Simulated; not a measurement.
# Simulated STM of 1T-PtSSe, 2 layers, AB, part 4 of 4

What would an STM show on 1T-PtSSe, 2 layers, AB at several biases?

Plane-wave DFT, LDA, built-in PAW (the session's first sound run).

So far. Step 4 (Another functional: hamiltonian.xc = "rpbe"): The gap is 0.90 eV. Step 5 (Another functional: hamiltonian.xc = "hse06"): The gap is 1.48 eV.

### Step 6. The same run with other settings

This step: plane-wave DFT, LDA, built-in PAW; Tersoff-Hamann images.

A run with a changed input: it repeats the earlier run that gave the images with kpoints.mp_grid.grid from [18, 18, 1] to [5, 5, 1]; its output block differs too.

input.yaml

```yaml
crystal:
  lattice:
    - [3.5934547687, 0.0, 0.0]
    - [-1.7967273843, 3.112023117, 0.0]
    - [0.0, 0.0, 24.9460753805]
  atoms:
    - { symbol: Se, position: [0.6666666667, 0.3333333333, 0.3407349601] }
    - { symbol: Pt, position: [0.0, 0.0, 0.3938104337] }
    - { symbol: S, position: [0.3333333333, 0.6666666667, 0.4414728052] }
    - { symbol: Se, position: [0.0, 0.0, 0.5586719227] }
    - { symbol: Pt, position: [0.3333333333, 0.6666666667, 0.6116514011] }
    - { symbol: S, position: [0.6666666667, 0.3333333333, 0.6592650399] }
kpoints:
  mp_grid: { grid: [5, 5, 1] }
hamiltonian:
  xc: lda
scf:
  occupations: { method: fermi_dirac, width: 0.05 }
  convergence: { dr2_threshold: 1.0e-09 }
  n_extra_bands: 13
efield:
  axis: 3
  dipole_correction: true
  ramp_position: 0.97
  ramp_width: 0.06
output:
  band_densities: [{ e_range: [-2.0, 0] }, { e_range: [0, 2.0] }]
  write_potential: true
  write_density: true
  volumetric_format: npy
```

Started as:

```bash
> dft run input.yaml --threads 4 --pin off --max-ram 6144MiB --backend cpu --events-out ev --progress --plain --runs-dir out
```

Numbers of over 12 decimals in the logs are rounded to 6 here.

Log:

```text
[...]
Crystal: 6 atoms, lattice volume = 278.970 Å³
Basis set: ecut = 420 eV, 5363 PW (Γ)
Bands: 53, of which v1, the nominal top of the filled ones, is band 40 counted from 1 (39 counted from 0)
Symmetry: 6 space group operations
[...]
k-points: 5 of 25 (time reversal used)
[...]
SCF iter   1: F=—  HF=-36997.672246 eV  |F-HF|=—  |Δ(HF+E_count)|=         —  Δρ=3.86e-3  dr2=4.88e-2  ethr=1.77e-3  p=-0.049 e·Å  D=-3.16e-2 V/Å  ΔV_dip=0.79 eV  dr2_dipole=2.43e-4  V_vac-E_F(+/−)=5.79/5.00 eV  ⟨swp⟩=10.4  Hψ=1272  notcnv=0  defer=9
[...]
SCF iter  13: F=-36997.666479 eV  HF=-36997.666479 eV  |F-HF|=3.78e-10  |Δ(HF+E_count)|=  5.17e-10  Δρ=2.89e-7  dr2=5.11e-10  ethr=1.25e-12  p=-0.067 e·Å  D=-4.32e-2 V/Å  ΔV_dip=1.08 eV  dr2_dipole=9.51e-11  V_vac-E_F(+/−)=5.91/4.83 eV  ⟨swp⟩=12.4  Hψ=1020  notcnv=0
SCF 1 converged in 13 iterations: F = -36997.666479 eV  dr2 = 5.11e-10
[...]
SCF converged after 13 iterations
Free energy (F): -36997.666479 eV
[...]
Internal energy: -36997.666466 eV  (E = F + TS)
E sigma→0 (E₀):  -36997.666473 eV
Entropy (-TS):   -0.000013 eV (-0.002 meV/atom)
Fermi energy:    1.760091 eV
Dipole field:    D = -0.043227 V/Å  (p = -0.066642 e·Å, saw-weighted, corrected)
Work function:   Φ+ = 5.9082 eV   Φ− = 4.8298 eV
[...]
--- Band table (eV; the first three rows and the last of 5) ---
  k-point 0: bands = [... 36 lower, 0.5709, 1.0024, 1.0024, 1.0240, 3.9307, 3.9307, 4.3599, 4.3599, ... 9 higher]
  k-point 1: bands = [... 36 lower, 0.4891, 0.9245, 1.0790, 1.2210, 2.3603, 2.9247, 3.4771, 3.9385, ... 9 higher]
  k-point 2: bands = [... 36 lower, -0.6894, -0.2667, -0.2543, 0.2616, 2.9847, 3.5444, 3.6716, 4.0565, ... 9 higher]
  k-point 4: bands = [... 36 lower, -0.5206, -0.1504, 0.0344, 0.3615, 2.5066, 2.8363, 3.3489, 3.6165, ... 9 higher]
--- Band densities, each state counted as filled ---
  window                                       electrons  max residual (eV)  cut levels
  e_range: [-2, 0]                              6.720000             3.4e-6           0
  e_range: [0, 2]                               6.720000             1.2e-4           0
```

Run time: 2.5 s. Hardware: 4 threads of Arm Neoverse V2, shared host; peak memory 0.62 GiB; 9 s of CPU time.

| quantity | this run | earlier run | difference |
| --- | --- | --- | --- |
| dipole along the normal (e·Å) | -0.06664 | -0.07132 | 0.0047 |
| decay constant at -2 V (Å⁻¹) | 1.399 | 1.393 | 0.0053 |
| corrugation at -2 V, setpoint from 3 Å (Å) | 0.4773 | 0.4563 | 0.021 |
| decay constant at +2 V (Å⁻¹) | 1.257 | 1.247 | 0.011 |
| corrugation at +2 V, setpoint from 3 Å (Å) | 0.2094 | 0.1995 | 0.0099 |

What moves beyond 0.01 in its unit (for the dipole 0.5 % and 5e-5 e·Å, for corrugations under 0.1 Å a tenth of their size): dipole along the normal (+0.00468 e·Å), corrugation at -2 V, setpoint from 3 Å (+0.021 Å) and decay constant at +2 V (+0.0107 Å⁻¹).

The change shows in the results, which are not taken further.

### Step 7. Varying the input

This step: plane-wave DFT, LDA, built-in PAW; Tersoff-Hamann images, but for the change named below.

An input spoilt on purpose, to show how the run answers: it repeats the earlier run that gave the images with hamiltonian.hubbard to sites: [species: Pt, l: f, u_eff: 4.0], and scf.max_iter set to 100; its output block differs too.

input.yaml, as its differences from that of step 6:

```diff
@@ -13,5 +13,6 @@
 kpoints:
-  mp_grid: { grid: [5, 5, 1] }
+  mp_grid: { grid: [18, 18, 1] }
 hamiltonian:
   xc: lda
+  hubbard: { sites: [{ species: Pt, l: f, u_eff: 4.0 }] }
 scf:
@@ -20,2 +21,3 @@
   n_extra_bands: 13
+  max_iter: 100
 efield:
```

Log:

```text
Error: inconsistent input (hamiltonian.hubbard.sites[].l, hamiltonian.hubbard.sites[].shell): hamiltonian.hubbard: the Pt pseudopotential carries no l=3 pseudo-atomic shell — pick an l its table provides
```

Wall time 0.14 s (4 threads); peak memory 0.098 GiB.

The input was rejected at the start.

The program's message: “Error: inconsistent input (hamiltonian.hubbard.sites[].l, hamiltonian.hubbard.sites[].shell): hamiltonian.hubbard: the Pt pseudopotential carries no l=3 pseudo-atomic shell — pick an l its table provi …”

The fault put into the input: a U on a shell that isn't there.

### Step 8. Outcome

```yaml
filled_states_sample_bias_minus_0p8_v_setpoint_the_mean_density_at_3_a: corrugation 0.30 Å, highest over S
filled_states_sample_bias_minus_0p8_v_setpoint_the_mean_density_at_4p5_a: corrugation 0.080 Å, highest over S
filled_states_sample_bias_minus_2_v_setpoint_the_mean_density_at_3_a: corrugation 0.46 Å, highest over S
filled_states_sample_bias_minus_2_v_setpoint_the_mean_density_at_4p5_a: corrugation 0.14 Å, highest over S
filled_states_sample_bias_minus_3_v_setpoint_the_mean_density_at_3_a: corrugation 0.46 Å, highest over S
filled_states_sample_bias_minus_3_v_setpoint_the_mean_density_at_4p5_a: corrugation 0.15 Å, highest over S
empty_states_sample_bias_plus_0p8_v_setpoint_the_mean_density_at_3_a: corrugation 0.25 Å, highest over S
empty_states_sample_bias_plus_0p8_v_setpoint_the_mean_density_at_4p5_a: corrugation 0.081 Å, highest over S
empty_states_sample_bias_plus_2_v_setpoint_the_mean_density_at_3_a: corrugation 0.20 Å, highest over S
empty_states_sample_bias_plus_2_v_setpoint_the_mean_density_at_4p5_a: corrugation 0.062 Å, highest over S
empty_states_sample_bias_plus_3_v_setpoint_the_mean_density_at_3_a: corrugation 0.21 Å, highest over S
empty_states_sample_bias_plus_3_v_setpoint_the_mean_density_at_4p5_a: corrugation 0.081 Å, highest over S
```

In words: The bright spots lie over S in the filled states and over S in the empty states, with corrugations from 0.062 to 0.46 Å. Between 3 and 5 Å the density falls as exp(−2κz) with κ from 1.25 to 1.41 Å⁻¹, so the current drops by a factor of 12 to 17 per ångström. Biases count from the Fermi level of the run, which lies in the gap, so windows that don't reach a band edge give no image. The Tersoff-Hamann model takes an s-wave tip and leaves out forces between tip and sample. Spin-orbit coupling is left out, which matters for the bands of elements this heavy.

[Logs are printed without paths, hosts, clocks, repeated set-up lines and the standing remarks that a program may print on its own settings, such as how far it seeks lower states.]

[Hosts, paths, dates, database ids (printed as entryN), source tags and the programs' standing remarks are cut or masked in the printed files.]
